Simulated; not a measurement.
# BaAlCu in the AlB2 type: Migdal–Eliashberg transition temperature

Aim: the phonon-mediated transition temperature of BaAlCu in the AlB2 type at ambient pressure, over a range of μ*. The cell shown first is a relaxed one, from steps not shown here.

Main program and level: unnamed code; DFT PBEsol, scalar-relativistic, plane waves, PAW; PAW set soft_1.

The structure was built from a prototype and need not be the compound's stable phase.

**1. The cell after earlier relaxation steps**

Symmetry: P-6m2, No. 187, hexagonal system. The conventional cell has a = 4.310 Å, b = 4.310 Å, c = 4.946 Å, α = 90.00°, β = 90.00°, γ = 120.00°. Ba has 6 Cu at 3.51 Å and 6 Al at 3.51 Å nearest. Nearest to Al lie 3 Cu at 2.49 Å and 6 Ba at 3.51 Å. Cu has 3 Al at 2.49 Å and 6 Ba at 3.51 Å nearest. Farther neighbours are not listed.

Coordinates:

```cif
data_structure
_symmetry_space_group_name_H-M 'P 1'
_symmetry_Int_Tables_number 1
_cell_length_a 4.3105
_cell_length_b 4.3105
_cell_length_c 4.9458
_cell_angle_alpha 90.000
_cell_angle_beta 90.000
_cell_angle_gamma 120.000
_cell_volume 79.58
loop_
_atom_site_label
_atom_site_type_symbol
_atom_site_fract_x
_atom_site_fract_y
_atom_site_fract_z
_atom_site_occupancy
Ba1 Ba 0.00000 0.00000 0.00000 1
Al2 Al 0.33333 0.66667 0.50000 1
Cu3 Cu 0.66667 0.33333 0.50000 1
```

**2. Coupling and resistivity: q 3×3×2, k 6×6×4, scattering 8×8×8**

The run that gives the couplings also evaluates McMillan's and Allen and Dynes's formulas and, where asked, the Eliashberg equations, over a range of μ*.

input.yaml reads:

```yaml
crystal:
  lattice:
    - [4.3104748046, -2.6741e-06, 0.0]
    - [-2.1552350864, 3.7329820202, 0.0]
    - [0.0, 0.0, 4.9457630848]
  atoms:
    - { symbol: Ba, position: [0.0, 0.0, 0.0] }
    - { symbol: Al, position: [0.3333333333, 0.6666666667, 0.5] }
    - { symbol: Cu, position: [0.6666666667, 0.3333333333, 0.5] }
kpoints:
  mp_grid: { grid: [6, 6, 4] }
hamiltonian:
  xc: pbesol
  pseudopotentials: { kind: paw, paw: { folder: soft_1 }, xc_functional: pbe }
scf:
  occupations: { method: methfessel_paxton, width: 0.2 }
output:
  eigenvalues: true
phonons:
  method: dfpt
  qmesh: [3, 3, 2]
  temperatures: { t_max: 1000, t_step: 50 }
  qpath:
    path:
      - [[0.0, 0.0, 0.0], [0.5, 0.0, 0.0], [0.33333333, 0.33333333, 0.0], [0.0, 0.0, 0.0], [0.0, 0.0, 0.5], [0.5, 0.0, 0.5], [0.33333333, 0.33333333, 0.5], [0.0, 0.0, 0.5]]
      - [[0.5, 0.0, 0.5], [0.5, 0.0, 0.0]]
      - [[0.33333333, 0.33333333, 0.5], [0.33333333, 0.33333333, 0.0]]
    npoints: 10
  electrical_resistivity:
    mesh: [8, 8, 8]
    temperatures: [20.0, 50.0, 77.0, 100.0, 150.0, 200.0, 300.0, 400.0, 600.0, 800.0]
  superconductivity: { mesh: [8, 8, 8] }
```

Command:

```bash
$ dft run input.yaml --threads 4 --pin off --max-ram 12288MiB --backend cpu --events-out ev --progress --plain --runs-dir out
```

Numbers of over 12 decimals in the logs are rounded to 6 here.

Log:

```text
Warning: phonons: the dynamical matrix that this run interpolates holds no multipole term above the dipole-dipole one, and a site of this crystal is no centre of inversion, so its interpolated transverse optical and acoustic branches and sound speeds can stay off near Gamma, and the density of states and the thermodynamics with them. What a run solves at a wave vector of phonons.qpoints, Gamma apart, where the deck admits one, is free of this, and under fd what a larger phonons.supercell samples
Engine: dft, aarch64-unknown-linux-gnu
Pseudopotentials: kind: paw
Pseudopotential: Ba, paw, valence charge 10, recommended cutoff 420 eV (normal), soft_1/Ba.paw
Pseudopotential: Al, paw, valence charge 3, recommended cutoff 420 eV (normal), soft_1/Al.paw
Pseudopotential: Cu, paw, valence charge 19, recommended cutoff 420 eV (normal), soft_1/Cu.paw
Functional definition: PBEsol
  exchange = pbesol_x
  correlation = pbesol_c
Crystal: 3 atoms, lattice volume = 79.582 Å³
Basis set: ecut = 420 eV, 1511 PW (Γ), exchange–correlation on 60×60×72 points (8 copies of the dense FFT grid, shifted against one another)
Bands: 20, of which v1, the nominal top of the filled ones, is band 16 counted from 1 (15 counted from 0)
Symmetry: 12 space group operations
k-points: 21 of 144 (time reversal used)
Non-local potential: Ba, projectors of the file, l = 0: 3, l = 1: 2, l = 2: 2, l = 3: 2
Non-local potential: Al, projectors of the file, l = 0: 2, l = 1: 2, l = 2: 1
Non-local potential: Cu, projectors of the file, l = 0: 3, l = 1: 2, l = 2: 3, l = 3: 1
PAW form: soft (Blöchl's): semilocal exchange-correlation on the pseudo side does not see the compensation charge
PAW frozen core: Ba, regenerated for the run's functional, and the local potential with it (the file was generated under x = pbe(κ = 0.804, μ = 0.219515), c = pbe(β = 0.066725))
PAW frozen core: Al, regenerated for the run's functional, and the local potential with it (the file was generated under x = pbe(κ = 0.804, μ = 0.219515), c = pbe(β = 0.066725))
PAW frozen core: Cu, regenerated for the run's functional, and the local potential with it (the file was generated under x = pbe(κ = 0.804, μ = 0.219515), c = pbe(β = 0.066725))
PAW one-centre angular grid: Ba, 194 points (default); XC on 64 Gauss nodes
PAW one-centre angular grid: Al, 110 points (default); XC on 64 Gauss nodes
PAW one-centre angular grid: Cu, 590 points (default); XC on 64 Gauss nodes
Initial density: superposition of atomic densities (chi_scale 0.1, normalization cell, long waves kept (reshape's long-wave potential 0.00 eV rms))
Initial wavefunctions: pseudopotential atomic-orbital guess
Functional: x = pbesol(κ = 0.804, μ = 0.123457), c = pbesol(β = 0.046)
SCF iter   1: F=—  HF=-12996.806538 eV  |F-HF|=—  |Δ(HF+E_count)|=         —  Δρ=8.62e-1  dr2=5.24e2  ethr=3.10e-3  ⟨swp⟩=9.0  Hψ=5768  notcnv=0
automatic band count: the SCF goes on with 24 bands, as 20 were too few: they end inside the smearing window of the response
preconditioner: auto → Kerker (q_TF=auto, 2.344 Å⁻¹)  [metal: Δε(μ)=0.008 eV  Ē_g=8.465 eV  σ=0.200 eV  W_gap=0.04  n_scr=20 (ndim 8)  ℏωp=19.5 eV  f_vac=0.000  D(μ)=9.05/eV (n_scr^D=120)]
SCF iter   2: F=—  HF=-12979.190866 eV  |F-HF|=—  |Δ(HF+E_count)|=    1.76e1  S|Δr|=    0.00e0  Δρ=3.33e-1  dr2=7.65e1  ethr=3.10e-3  ⟨swp⟩=4.1  Hψ=1467  notcnv=0  defer=26
SCF iter   3: F=—  HF=-12976.662874 eV  |F-HF|=—  |Δ(HF+E_count)|=    2.53e0  S|Δr|=    0.00e0  Δρ=8.78e-2  dr2=6.72e0  ethr=3.10e-3  ⟨swp⟩=2.2  Hψ=970  notcnv=0  defer=29
SCF iter   4: F=—  HF=-12976.519401 eV  |F-HF|=—  |Δ(HF+E_count)|=   1.43e-1  S|Δr|=    0.00e0  Δρ=5.68e-2  dr2=2.72e0  ethr=3.10e-3  ⟨swp⟩=2.0  Hψ=788  notcnv=0  defer=35
SCF iter   5: F=—  HF=-12976.355777 eV  |F-HF|=—  |Δ(HF+E_count)|=   1.64e-1  S|Δr|=    0.00e0  Δρ=3.58e-2  dr2=1.18e0  ethr=3.10e-3  ⟨swp⟩=1.0  Hψ=471  notcnv=0  defer=35
SCF iter   6: F=—  HF=-12976.234963 eV  |F-HF|=—  |Δ(HF+E_count)|=   1.21e-1  S|Δr|=    0.00e0  Δρ=1.80e-2  dr2=2.97e-1  ethr=3.10e-3  ⟨swp⟩=1.1  Hψ=675  notcnv=0  defer=35
SCF iter   7: F=—  HF=-12976.192673 eV  |F-HF|=—  |Δ(HF+E_count)|=   4.23e-2  S|Δr|=    0.00e0  Δρ=4.57e-3  dr2=1.27e-2  ethr=9.28e-4  ⟨swp⟩=1.9  Hψ=517  notcnv=0  defer=35
SCF iter   8: F=—  HF=-12976.192224 eV  |F-HF|=—  |Δ(HF+E_count)|=   4.49e-4  S|Δr|=    0.00e0  Δρ=9.58e-4  dr2=7.06e-4  ethr=3.98e-5  ⟨swp⟩=2.0  Hψ=755  notcnv=0  defer=35
SCF iter   9: F=—  HF=-12976.192193 eV  |F-HF|=—  |Δ(HF+E_count)|=   3.16e-5  S|Δr|=    0.00e0  Δρ=3.20e-4  dr2=6.10e-5  ethr=2.21e-6  ⟨swp⟩=2.0  Hψ=605  notcnv=0  defer=35
SCF iter  10: F=—  HF=-12976.192189 eV  |F-HF|=—  |Δ(HF+E_count)|=   3.44e-6  S|Δr|=    0.00e0  Δρ=1.13e-4  dr2=9.70e-6  ethr=1.91e-7  ⟨swp⟩=1.0  Hψ=469  notcnv=0  defer=35
[...]
SCF 1 converged in 15 iterations: F = -12976.192188 eV  dr2 = 8.11e-12
  greatest PAW one-centre occupation: 1.000 electrons in one spin orbital (limit 2), on the Cu atom at site 2 (counted from 0), in its partial waves of l = 0
Initial density: read from a saved state, or passed on in memory by an earlier SCF of this step, an earlier step, the calling program or the single point that the run made first
[...]
eigensolver tolerance schedule: the retry pair's looser diagonalisation over-reported the residual by 1129441.53 of it (diagonalisation noise at an unbounded share of the residual, at the tolerance the schedule requests for it); recorded, not acted on — ethr = c·dr2/N_el stays at c = 1.0e-1
preconditioner: auto → Kerker (q_TF=auto, 2.344 Å⁻¹)  [metal: Δε(μ)=0.124 eV  Ē_g=7.770 eV  σ=0.200 eV  W_gap=0.50  n_scr=20 (ndim 8)  ℏωp=19.5 eV  f_vac=0.000  D(μ)=3.55/eV (n_scr^D=22)]
[...]
SCF 2 converged in 5 iterations: F = -12976.192188 eV  dr2 = 8.82e-13
phonons: the bands overlap, so this run is a metal and interpolates without the dipole-dipole term. If the crystal is really an insulator or semiconductor, its LO-TO splitting is missing
NSCF: frozen V_eff on 21 k-points
WARN: eigensolver did not converge (k=6): 1 band(s) unlocked after 20 sweeps at ethr=1.97e-12 eV (storage-precision floor; scheduled 1.00e-12 eV) (lowest unlocked band 23, counted from 0; max residual 1.69e-4 eV among the unlocked bands, 1.69e-4 eV over every band; other slots of this pass that fall short are told together in one closing line; warning suppressed until the next SCF loop or pass starts)
NSCF: frozen V_eff on 60 k-points
[...]
50.00      7.0291e0              no      4.7120e0      4.7120e0      1.1663e1        7.5820e0          6.9998e0
     77.00      1.3479e1              no      9.3109e0      9.3109e0      2.1815e1        1.4124e1          1.3418e1
    100.00      1.9085e1              no      1.3360e1      1.3360e1      3.0535e1        1.9817e1          1.9004e1
    150.00      3.1208e1              no      2.2204e1      2.2204e1      4.9217e1        3.2218e1          3.1078e1
    200.00      4.3212e1              no      3.1059e1      3.1059e1      6.7518e1        4.4610e1          4.3018e1
    300.00      6.6981e1              no      4.8845e1      4.8845e1      1.0325e2        6.9439e1          6.6622e1
    400.00      9.0347e1              no      6.6552e1      6.6552e1      1.3794e2        9.4217e1          8.9772e1
    600.00      1.3486e2              no      1.0021e2      1.0021e2      2.0418e2        1.4250e2          1.3367e2
    800.00      1.7555e2              no      1.2996e2      1.2996e2      2.6675e2        1.8803e2          1.7356e2
  mean free path at 20 K (of a tensor a third of its trace): 284 nm by what each carries, 178 by the Fermi surface alone
  Hall coefficient in a weak field at 20 K (a third of the trace): 1.707e-10 m³/C (how far it moves between the two finest meshes is not known); by each state's relaxation time: 1.538e-10 m³/C; by a constant relaxation time: 1.005e-10 m³/C
  mean free path at 50 K (of a tensor a third of its trace): 32.5 nm by what each carries, 23.3 by the Fermi surface alone
  Hall coefficient in a weak field at 50 K (a third of the trace): 1.530e-10 m³/C (how far it moves between the two finest meshes is not known); by each state's relaxation time: 1.428e-10 m³/C; by a constant relaxation time: 1.008e-10 m³/C
  mean free path at 77 K (of a tensor a third of its trace): 15.9 nm by what each carries, 12.0 by the Fermi surface alone
  Hall coefficient in a weak field at 77 K (a third of the trace): 1.199e-10 m³/C (how far it moves between the two finest meshes is not known); by each state's relaxation time: 1.127e-10 m³/C; by a constant relaxation time: 1.014e-10 m³/C
  mean free path at 100 K (of a tensor a third of its trace): 11.0 nm by what each carries, 8.39 by the Fermi surface alone
  Hall coefficient in a weak field at 100 K (a third of the trace): 1.070e-10 m³/C (how far it moves between the two finest meshes is not known); by each state's relaxation time: 1.008e-10 m³/C; by a constant relaxation time: 1.022e-10 m³/C
  mean free path at 150 K (of a tensor a third of its trace): 6.56 nm by what each carries, 5.09 by the Fermi surface alone
  Hall coefficient in a weak field at 150 K (a third of the trace): 9.821e-11 m³/C (how far it moves between the two finest meshes is not known); by each state's relaxation time: 9.290e-11 m³/C; by a constant relaxation time: 1.047e-10 m³/C
  mean free path at 200 K (of a tensor a third of its trace): 4.69 nm by what each carries, 3.66 by the Fermi surface alone
  Hall coefficient in a weak field at 200 K (a third of the trace): 9.890e-11 m³/C (how far it moves between the two finest meshes is not known); by each state's relaxation time: 9.368e-11 m³/C; by a constant relaxation time: 1.085e-10 m³/C
  mean free path at 300 K (of a tensor a third of its trace): 3.00 nm by what each carries, 2.34 by the Fermi surface alone
  Hall coefficient in a weak field at 300 K (a third of the trace): 1.098e-10 m³/C (how far it moves between the two finest meshes is not known); by each state's relaxation time: 1.040e-10 m³/C; by a constant relaxation time: 1.185e-10 m³/C
  mean free path at 400 K (of a tensor a third of its trace): 2.22 nm by what each carries, 1.73 by the Fermi surface alone
  Hall coefficient in a weak field at 400 K (a third of the trace): 1.257e-10 m³/C (how far it moves between the two finest meshes is not known); by each state's relaxation time: 1.189e-10 m³/C; by a constant relaxation time: 1.295e-10 m³/C
  mean free path at 600 K (of a tensor a third of its trace): 1.51 nm by what each carries, 1.15 by the Fermi surface alone
  Hall coefficient in a weak field at 600 K (a third of the trace): 1.599e-10 m³/C (how far it moves between the two finest meshes is not known); by each state's relaxation time: 1.511e-10 m³/C; by a constant relaxation time: 1.495e-10 m³/C
  mean free path at 800 K (of a tensor a third of its trace): 1.20 nm by what each carries, 0.887 by the Fermi surface alone
  Hall coefficient in a weak field at 800 K (a third of the trace): 1.914e-10 m³/C (how far it moves between the two finest meshes is not known); by each state's relaxation time: 1.815e-10 m³/C; by a constant relaxation time: 1.657e-10 m³/C
  the resistivity times a path that all electrons share, by the Fermi surface of the deck's mesh alone (a third of the trace): 1.484e-15 Ω·m²
  not converged in the mesh (λ; λ_tr; the resistivity at 20 K by 58.91 %; the resistivity at 50 K by 83.73 %; the resistivity at 77 K by 83.49 %; the resistivity at 100 K by 82.27 %; the resistivity at 150 K by 80.20 %; the resistivity at 200 K by 78.34 %; the resistivity at 300 K by 74.55 %; the resistivity at 400 K by 71.47 %; the resistivity at 600 K by 69.46 %; the resistivity at 800 K by 71.61 %): between neighb [...]
  vibrations of 18 cells: unjudged by the run; compare a larger repeat
  the changes of the potential over all sites missed a rigid shift's by 0.00 % (the site terms' by 0.01 %)
--- Superconductivity: potentials and phonons of a 3×3×2 supercell ---
           mesh         λ    ħω_log (meV)  μ* declared at (meV)
          8×8×8    0.8049           7.934               12.089
          4×4×4    0.7832           7.581               10.944
  λ by the species' shares of the modes' patterns: Ba 0.4140, Al 0.1862, Cu 0.2047
  with the Fermi level up to 31.0 meV (the hardest mode) off, states and modes as they are: density of states 1.4305 to 1.5218 /eV of one spin and cell, λ 0.7987 to 0.8853
  transition temperature on the deck's mesh (K), isotropic and anisotropic, restricted to the Fermi surface (FSR) and over the full bandwidth (FBW), and the last with the density of states resolved in a narrower window:
        μ*   McMillan   Allen–Dynes      iso. FSR      iso. FBW    aniso. FSR    aniso. FBW  narrow window
      0.08      4.953         5.249         4.799         4.826         5.000         5.021          5.028
      0.10      4.369         4.604         4.108         4.128         4.308         4.324          4.328
      0.12      3.808         3.993         3.478         3.497         3.675         3.692          3.691
      0.13      3.537         3.701         3.186         3.206         3.381         3.399          3.396
      0.14      3.273         3.418         2.908         2.931         3.102         3.122          3.116
      0.16      2.769         2.881         2.399         2.428         2.588         2.615          2.603
      0.20      1.866         1.931         1.557         1.601         1.731         1.775          1.752
  isotope coefficients −∂ln Tc/∂ln M under μ* = 0.13, the force constants as they are, of the isotropic transitions restricted to the Fermi surface and over the full bandwidth: Ba 0.258 and 0.260, Al 0.061 and 0.061, Cu 0.105 and 0.106
  gaps at the Fermi level over the full bandwidth under μ* = 0.1, 1.081 K: 0.404 to 1.018 meV
  gaps at the Fermi level over the full bandwidth under μ* = 0.13, 0.850 K: 0.286 to 0.803 meV
  gaps at the Fermi level over the full bandwidth under μ* = 0.16, 0.654 K: 0.194 to 0.620 meV
  not converged in the mesh (λ): between neighbouring meshes, the two finest first, λ moves by 2.70 % and the anisotropic transition temperature over the full bandwidth at μ* = 0.13 by 1.11 %; converged means that the two finest part by at most 2.00 % and 5.00 %
  vibrations of 18 cells: unjudged by the run; compare a larger repeat
  the changes of the potential over all sites missed a rigid shift's by 0.00 % (the site terms' by 0.01 %)
[key lines of the parts left out:]
SCF converged after 15 iterations
Free energy (F): -12976.192188 eV
Fermi energy:    8.388237 eV
```

It took 10 min on 4 threads of Arm Neoverse V1, shared host; peak memory 5.8 GiB.

Reading the cycles: dr2 is the Hartree energy of the density residual (eV), the measure of convergence; HF is the Harris–Foulkes estimate of the energy, which meets the free energy F at convergence.

This step gave:

* volume per atom: 26.53 Å³/atom
* metallic on mesh: yes
* gap on the k-mesh: 0 eV
* zero point energy: 0.06692 eV/cell
* share of imaginary modes in the plain interpolation between solved wavevectors: 0
* highest frequency, solved or plainly interpolated: 250.2 cm⁻¹
* Debye temperature (second moment): 259 K
* resistivity at 300 K: 66.98 μΩ cm, mean of the axes
* coupling constant λ: 0.8049
* density of states at the Fermi level: 1.436 states/eV a spin and cell
* log mean phonon energy ħω_log: 7.934 meV
* transport coupling constant λ_tr: 0.8751, 0.8751, 0.7814 (xx, yy, zz)
* Drude plasma energy: 4.73, 4.73, 2.892 eV (xx, yy, zz)
* resistivity times mean free path: 12.58, 12.58, 19.37 × 10⁻¹⁶ Ω m² (xx, yy, zz)
* second-moment phonon energy ħω₂: 12.09 meV

Transition temperatures:

```tsv
μ*	McMillan Tc (K)	Allen–Dynes Tc (K)	isotropic Fermi-surface Tc (K)	isotropic full bandwidth Tc (K)	anisotropic Fermi-surface Tc (K)	anisotropic full bandwidth Tc (K)	anisotropic narrow window Tc (K)
0.08	4.95	5.25	4.8	4.83	5	5.02	5.03
0.1	4.37	4.6	4.11	4.13	4.31	4.32	4.33
0.12	3.81	3.99	3.48	3.5	3.68	3.69	3.69
0.13	3.54	3.7	3.19	3.21	3.38	3.4	3.4
0.14	3.27	3.42	2.91	2.93	3.1	3.12	3.12
0.16	2.77	2.88	2.4	2.43	2.59	2.61	2.6
0.2	1.87	1.93	1.56	1.6	1.73	1.77	1.75
```

(Part 1 of 2 ends here.)

[Logs are printed without paths, hosts, clocks, repeated set-up lines and the standing remarks that a program may print on its own settings, such as how far it seeks lower states.]

[Hosts, paths, dates, database ids (printed as entryN), source tags and the programs' standing remarks are cut or masked in the printed files.]
